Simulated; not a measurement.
# I(V) of W(110) / 6.0 Å vacuum / W(110), part 2 of 2

Aim: the current through W(110) / 6.0 Å vacuum / W(110) against voltage, with the density solved under bias.

unnamed code; plane-wave DFT, PBE, PAW files; density and current solved under bias between two reservoirs (Landauer), atoms on ideal sites; PAW set soft_1 (the session's first sound run).

So far. Step 2 (The bias sweep): The biased cycles converged, and the potential of a lead differs from one period to the next by at most 87 meV, more than the few hundredths of an eV wanted.

## 4. The same junction, with changed settings: output.current_voltage.temperature = 1000.0

A repeat with a changed input, to see how far the result depends on it.

This step: plane-wave DFT, PBE, PAW files; density and current solved under bias between two reservoirs (Landauer), atoms on ideal sites; changed: output.current_voltage.temperature = 1000.0; PAW set soft_1.

Input file input.yaml:

```yaml
crystal:
  lattice:
    - [1.5824, -2.2378515411, 0.0]
    - [1.5824, 2.2378515411, 0.0]
    - [0.0, 0.0, 64.757030822]
  atoms:
    - { symbol: W, position: [0.0, 0.0, 0.1080963706] }
    - { symbol: W, position: [0.5, 0.5, 0.1426540319] }
    - { symbol: W, position: [0.0, 0.0, 0.1772116933] }
    - { symbol: W, position: [0.5, 0.5, 0.2117693546] }
    - { symbol: W, position: [0.0, 0.0, 0.246327016] }
    - { symbol: W, position: [0.5, 0.5, 0.2808846773] }
    - { symbol: W, position: [0.0, 0.0, 0.3154423387] }
    - { symbol: W, position: [0.5, 0.5, 0.35] }
    - { symbol: W, position: [0.0, 0.0, 0.3845576613] }
    - { symbol: W, position: [0.5, 0.5, 0.4191153227] }
    - { symbol: W, position: [0.0, 0.0, 0.453672984] }
    - { symbol: W, position: [0.0, 0.0, 0.546327016] }
    - { symbol: W, position: [0.5, 0.5, 0.5808846773] }
    - { symbol: W, position: [0.0, 0.0, 0.6154423387] }
    - { symbol: W, position: [0.5, 0.5, 0.65] }
    - { symbol: W, position: [0.0, 0.0, 0.6845576613] }
    - { symbol: W, position: [0.5, 0.5, 0.7191153227] }
    - { symbol: W, position: [0.0, 0.0, 0.753672984] }
    - { symbol: W, position: [0.5, 0.5, 0.7882306454] }
    - { symbol: W, position: [0.0, 0.0, 0.8227883067] }
    - { symbol: W, position: [0.5, 0.5, 0.8573459681] }
    - { symbol: W, position: [0.0, 0.0, 0.8919036294] }
kpoints:
  mp_grid: { grid: [7, 7, 1] }
hamiltonian:
  xc: pbe
  pseudopotentials: { kind: paw, paw: { folder: soft_1 } }
scf:
  occupations: { method: fermi_dirac, width: 0.1 }
  max_iter: 80
output:
  current_voltage:
    leads: [[4, 6], [15, 17]]
    bias: [0.3, 0.6, 1.0, 1.5, 2.0]
    kmesh: [16, 16]
    de: 0.036
    electrode_ends: [10, 11]
    temperature: 1000.0
  write_potential: true
  write_density: true
  volumetric_format: npy
```

Launch:

```bash
> dft run input.yaml --threads 4 --pin off --max-ram 15360MiB --backend cpu --events-out ev --progress --plain --runs-dir out
```

Numbers of over 12 decimals in the logs are rounded to 6 here.

The log of the run:

```text
[...]
Crystal: 22 atoms, lattice volume = 458.632 Å³
Basis set: ecut = 420 eV, 9091 PW (Γ)
Bands: 185, of which v1, the nominal top of the filled ones, is band 154 counted from 1 (153 counted from 0)
Symmetry: 8 space group operations
[...]
k-points: 16 of 49
[...]
SCF iter   1: F=—  HF=-228490.621339 eV  |F-HF|=—  |Δ(HF+E_count)|=         —  Δρ=5.78e-2  dr2=1.29e2  ethr=3.10e-3  ⟨swp⟩=8.2  Hψ=13348  notcnv=0
[...]
SCF iter  10: F=-228484.174892 eV  HF=-228484.174892 eV  |F-HF|=1.52e-8  |Δ(HF+E_count)|=   2.49e-7  Δρ=2.80e-6  dr2=6.44e-8  ethr=3.25e-11  ⟨swp⟩=13.4  Hψ=11916  notcnv=0
SCF 1 converged in 10 iterations: F = -228484.174892 eV  dr2 = 6.44e-8
[...]
bias +0 V, iteration  1: dr2 9.43e-3 eV, mean Fermi level 15.9612 eV
bias +0 V, iteration  2: dr2 5.67e-4 eV, mean Fermi level 15.9638 eV
bias +0 V, iteration  3: dr2 1.10e-4 eV, mean Fermi level 15.9635 eV
bias +0 V, iteration  4: dr2 2.05e-6 eV, mean Fermi level 15.9637 eV
bias +0 V, iteration  5: dr2 1.98e-7 eV, mean Fermi level 15.9638 eV
bias +0 V, iteration  6: dr2 2.70e-8 eV, mean Fermi level 15.9639 eV
bias +0.3 V, iteration  1: dr2 9.28e1 eV, mean Fermi level 15.9585 eV
bias +0.3 V, iteration  2: dr2 9.46e0 eV, mean Fermi level 15.9657 eV
bias +0.3 V, iteration  3: dr2 5.85e-1 eV, mean Fermi level 15.9649 eV
bias +0.3 V, iteration  4: dr2 3.45e-3 eV, mean Fermi level 15.9651 eV
bias +0.3 V, iteration  5: dr2 4.90e-5 eV, mean Fermi level 15.9652 eV
bias +0.3 V, iteration  6: dr2 5.59e-6 eV, mean Fermi level 15.9653 eV
bias +0.3 V, iteration  7: dr2 2.16e-7 eV, mean Fermi level 15.9653 eV
bias +0.3 V, iteration  8: dr2 3.69e-8 eV, mean Fermi level 15.9653 eV
bias +0.6 V, iteration  1: dr2 5.21e-3 eV, mean Fermi level 15.9667 eV
bias +0.6 V, iteration  2: dr2 3.64e-4 eV, mean Fermi level 15.9666 eV
bias +0.6 V, iteration  3: dr2 5.96e-6 eV, mean Fermi level 15.9665 eV
bias +0.6 V, iteration  4: dr2 7.23e-7 eV, mean Fermi level 15.9665 eV
bias +0.6 V, iteration  5: dr2 2.01e-7 eV, mean Fermi level 15.9665 eV
bias +0.6 V, iteration  6: dr2 3.27e-8 eV, mean Fermi level 15.9665 eV
bias +1 V, iteration  1: dr2 1.67e-2 eV, mean Fermi level 15.9673 eV
bias +1 V, iteration  2: dr2 3.81e-4 eV, mean Fermi level 15.9677 eV
bias +1 V, iteration  3: dr2 7.10e-5 eV, mean Fermi level 15.9676 eV
bias +1 V, iteration  4: dr2 8.62e-6 eV, mean Fermi level 15.9675 eV
bias +1 V, iteration  5: dr2 1.07e-6 eV, mean Fermi level 15.9675 eV
bias +1 V, iteration  6: dr2 1.68e-7 eV, mean Fermi level 15.9675 eV
bias +1 V, iteration  7: dr2 4.09e-8 eV, mean Fermi level 15.9675 eV
bias +1.5 V, iteration  1: dr2 2.15e-2 eV, mean Fermi level 15.9701 eV
bias +1.5 V, iteration  2: dr2 3.46e-3 eV, mean Fermi level 15.9710 eV
bias +1.5 V, iteration  3: dr2 3.66e-4 eV, mean Fermi level 15.9709 eV
bias +1.5 V, iteration  4: dr2 1.64e-4 eV, mean Fermi level 15.9709 eV
bias +1.5 V, iteration  5: dr2 1.55e-5 eV, mean Fermi level 15.9709 eV
bias +1.5 V, iteration  6: dr2 4.32e-7 eV, mean Fermi level 15.9709 eV
bias +1.5 V, iteration  7: dr2 7.18e-8 eV, mean Fermi level 15.9709 eV
bias +2 V, iteration  1: dr2 2.82e-2 eV, mean Fermi level 15.9719 eV
bias +2 V, iteration  2: dr2 5.92e-3 eV, mean Fermi level 15.9720 eV
bias +2 V, iteration  3: dr2 7.76e-4 eV, mean Fermi level 15.9723 eV
bias +2 V, iteration  4: dr2 3.64e-5 eV, mean Fermi level 15.9724 eV
bias +2 V, iteration  5: dr2 3.52e-6 eV, mean Fermi level 15.9724 eV
bias +2 V, iteration  6: dr2 5.19e-7 eV, mean Fermi level 15.9724 eV
bias +2 V, iteration  7: dr2 1.80e-7 eV, mean Fermi level 15.9724 eV
bias +2 V, iteration  8: dr2 2.08e-8 eV, mean Fermi level 15.9724 eV
transmission: 264 of 2628 steps passed
transmission: 526 of 2628 steps passed
[...]
transmission: 2774 of 2774 steps passed
[...]
SCF converged after 10 iterations
Free energy (F): -228484.174892 eV
[...]
Internal energy: -228483.699188 eV  (E = F + TS)
E sigma→0 (E₀):  -228483.937040 eV
Entropy (-TS):   -0.475704 eV (-21.623 meV/atom)
Fermi energy:    15.960328 eV
[...]
--- Band table (eV; the first three rows and the last of 16) ---
  k-point 0: bands = [... 150 lower, 15.0291, 15.0291, 15.0572, 15.1534, 15.4688, 15.4689, 15.6839, 15.8272, ... 27 higher]
  k-point 1: bands = [... 150 lower, 15.1533, 15.1700, 15.2384, 15.2397, 15.4150, 15.4843, 15.5239, 15.6130, ... 27 higher]
  k-point 2: bands = [... 150 lower, 14.5893, 14.6339, 14.6339, 14.6725, 16.9844, 17.0919, 17.0923, 17.1754, ... 27 higher]
  k-point 15: bands = [... 150 lower, 16.6533, 16.6737, 16.8250, 16.8285, 16.9341, 16.9473, 17.3257, 17.3304, ... 27 higher]
--- Current–voltage curve ---
[...]
electrodes : end at 29.38 and 35.38 Å
  density    : 354 bands, filled at a thermal energy of 1.000e-1 eV; current at 1000 K
[...]
At 0 V the conductance is 5.3349e-6 S, 7.5326e13 S/m².
```

Elapsed: 38 min, on 4 threads of Arm Neoverse V1, shared host; peak memory 5.4 GiB; 2.3 h of CPU time.

Numbers from this step:

```
conductance at 0 V                        : 7.53e13 S/m²
conductance at 0 V per cell               : 0.06885 G₀
current at 0.3 V                          : 1.01e-6 A
current at 0.6 V                          : 1.56e-6 A
current at 1 V                            : 1.82e-6 A
current at 1.5 V                          : 2.18e-6 A
current at 2 V                            : 2.94e-6 A
I/V at the lowest positive bias, per cell : 0.04342 G₀
```

Cell area 7.082 Å². Table of current through one cell, I by bias:

```tsv
bias (V)	current through one cell, I (μA)
0.000	0
0.300	1.01
0.600	1.56
1.000	1.82
1.500	2.18
2.000	2.94
```

Curves for up to five of the biases; the window between the two Fermi levels is ±V/2. The transmission per spin, zone mean by energy, zero at the mean Fermi level; read off at these points:

```tsv
energy (eV)	0 V	0.3 V	0.6 V	1.5 V	2 V
-1.80	-	-	-	-	5.9e-4
-1.70	-	-	-	-	5.0e-4
-1.60	-	-	-	0.00151	0.00127
-1.50	-	-	-	0.00207	0.00363
-1.40	-	-	-	0.00310	0.00727
-1.30	-	-	-	0.00696	0.0148
-1.20	-	-	-	0.0261	0.0157
-1.10	-	-	0.0130	0.0269	0.0117
-1.00	-	0.0186	0.0126	0.0331	0.0183
-0.90	-	0.0136	0.0147	0.0278	0.0289
-0.80	0.0119	0.0131	0.0338	0.0242	0.0319
-0.70	0.0179	0.0219	0.0253	0.0438	0.0325
-0.68	0.0212	0.0248	0.0266	0.0437	0.0326
-0.60	0.0318	0.0222	0.0247	0.0269	0.0235
-0.50	0.0455	0.0420	0.0204	0.0204	0.0250
-0.40	0.0644	0.0385	0.0186	0.0170	0.0180
-0.36	0.0801	0.0434	0.0265	0.0142	0.0152
-0.30	0.0706	0.0523	0.0285	0.0115	0.0107
-0.22	0.0551	0.0480	0.0461	0.0101	0.00986
-0.20	0.0597	0.0509	0.0435	0.00990	0.0109
-0.18	0.0658	0.0550	0.0393	0.00963	0.0124
-0.14	0.0652	0.0505	0.0384	0.00860	0.0115
-0.10	0.0511	0.0467	0.0440	0.00893	0.00880
-0.04	0.0643	0.0404	0.0531	0.00696	0.00841
0.00	0.0945	0.0373	0.0437	0.00733	0.00857
0.10	0.0747	0.0440	0.0241	0.0240	0.00631
0.14	0.0718	0.0530	0.0212	0.0206	0.00731
0.20	0.0638	0.0443	0.0190	0.0232	0.00908
0.30	0.0502	0.0344	0.0383	0.0259	0.0212
0.40	0.0411	0.0330	0.0309	0.0170	0.0277
0.50	0.0341	0.0267	0.0276	0.0156	0.0211
0.60	0.0573	0.0250	0.0227	0.0147	0.0204
0.70	0.0503	0.0279	0.0186	0.0239	0.0149
0.80	0.0549	0.0251	0.0214	0.0216	0.0181
0.90	-	0.0406	0.0230	0.0185	0.0170
1.00	-	0.0237	0.0340	0.0181	0.0220
1.10	-	-	0.0259	0.0147	0.0214
1.20	-	-	-	0.0201	0.0131
1.30	-	-	-	0.0137	0.0104
1.40	-	-	-	0.0259	0.0109
1.50	-	-	-	0.0200	0.0128
1.60	-	-	-	0.0140	0.0225
1.70	-	-	-	-	0.0185
1.80	-	-	-	-	0.0118
```

Open channels of the leads at 0 V, zone mean against energy, zero at the Fermi level:

```tsv
energy (eV)	channels left	channels right
-0.864	0.867	0.867
-0.792	0.883	0.883
-0.756	0.852	0.852
-0.684	0.875	0.875
-0.612	0.906	0.906
-0.576	0.875	0.875
-0.504	0.797	0.797
-0.432	0.656	0.656
-0.396	0.672	0.672
-0.324	0.719	0.719
-0.252	0.672	0.672
-0.216	0.672	0.672
-0.144	0.688	0.688
-0.072	0.742	0.742
-0.036	0.820	0.820
0.000	0.859	0.859
0.036	0.891	0.891
0.072	0.891	0.891
0.144	0.992	0.992
0.216	1.04	1.04
0.252	1.10	1.10
0.324	1.14	1.14
0.396	1.20	1.20
0.432	1.20	1.20
0.504	1.25	1.25
0.576	1.23	1.23
0.612	1.27	1.27
0.684	1.35	1.35
0.756	1.46	1.46
0.792	1.48	1.48
0.864	1.37	1.37
```

The Hartree potential energy less that at 0 V, planar mean by z:

```tsv
z (Å)	0.3 V (eV)	0.6 V (eV)	1 V (eV)	1.5 V (eV)	2 V (eV)
2.5	0.0760	0.152	0.251	0.378	0.504
5.0	0.143	0.287	0.477	0.716	0.955
7.5	0.151	0.302	0.503	0.756	1.01
10.0	0.151	0.303	0.504	0.758	1.01
12.5	0.151	0.301	0.502	0.756	1.01
15.0	0.149	0.299	0.499	0.751	1.00
17.5	0.147	0.295	0.494	0.746	0.993
20.0	0.146	0.293	0.491	0.740	0.983
22.5	0.144	0.289	0.487	0.738	0.980
25.0	0.143	0.286	0.480	0.722	0.956
27.5	0.136	0.273	0.458	0.691	0.923
30.0	0.141	0.281	0.462	0.677	0.908
32.5	-0.0283	-0.0545	-0.0848	-0.127	-0.178
35.0	-0.144	-0.290	-0.482	-0.727	-0.965
37.5	-0.141	-0.284	-0.467	-0.707	-0.931
40.0	-0.144	-0.290	-0.484	-0.723	-0.959
42.5	-0.143	-0.288	-0.483	-0.722	-0.957
45.0	-0.141	-0.284	-0.478	-0.719	-0.957
47.5	-0.143	-0.288	-0.483	-0.726	-0.969
50.0	-0.146	-0.294	-0.492	-0.738	-0.985
52.5	-0.148	-0.296	-0.496	-0.742	-0.990
55.0	-0.149	-0.298	-0.497	-0.744	-0.992
57.5	-0.148	-0.297	-0.496	-0.742	-0.989
60.0	-0.135	-0.270	-0.450	-0.678	-0.906
62.5	-0.0658	-0.130	-0.219	-0.330	-0.440
```

With the changed settings the conductance at 0 V moves by -15 % from the earlier run's 8.8e13 S/m².

## 5. Summary of results

| Property | Result |
| --- | --- |
| conductance at 0 V | 8.8e13 S/m² |
| current density at 0.3 V | 1.41e13 A/m² |
| current density at 0.6 V | 2.24e13 A/m² |
| current density at 1 V | 2.51e13 A/m² |
| current density at 1.5 V | 3.10e13 A/m² |
| current density at 2 V | 4.23e13 A/m² |
| voltage drop at 2 V | 1.93 V |

What this shows: The junction passes 4.2e13 A/m² at 2 V and has a conductance of 8.8e13 S/m² at 0 V. With 0.081 G0 per surface cell the junction lies between tunnelling and contact. 96.5 % of the bias falls between the cuts in the two leads at 2 V, the rest at the reservoirs. I/V changes by a factor of 0.45 from 0.3 to 2 V: the curve is sublinear. I/V reads 1, 0.80, 0.54, 0.44 and 0.45 of its value at 0.3 V along the sweep, and the conductance at 0 V is 1.9 of it. The conductance at 0 V is 1.9 times I/V at 0.3 V: the 0 V transmission averaged over ±0.15 eV is 0.070; the step from there to 0.043 is the change of the transmission under bias. At such a bias the atoms are still frozen at their places and the functional is that of the ground state; both are approximations. The leads' potential fails to repeat by up to 87 meV, more than the few hundredths of an eV wanted. On every other k-point the current differs by up to 19 % (at 0.6 V), so the mesh isn't converged. Spin-orbit coupling is left out, which matters for W.

[Logs are printed without paths, hosts, clocks, repeated set-up lines and the standing remarks that a program may print on its own settings, such as how far it seeks lower states.]

[Hosts, paths, dates, database ids (printed as entryN), source tags and the programs' standing remarks are cut or masked in the printed files.]
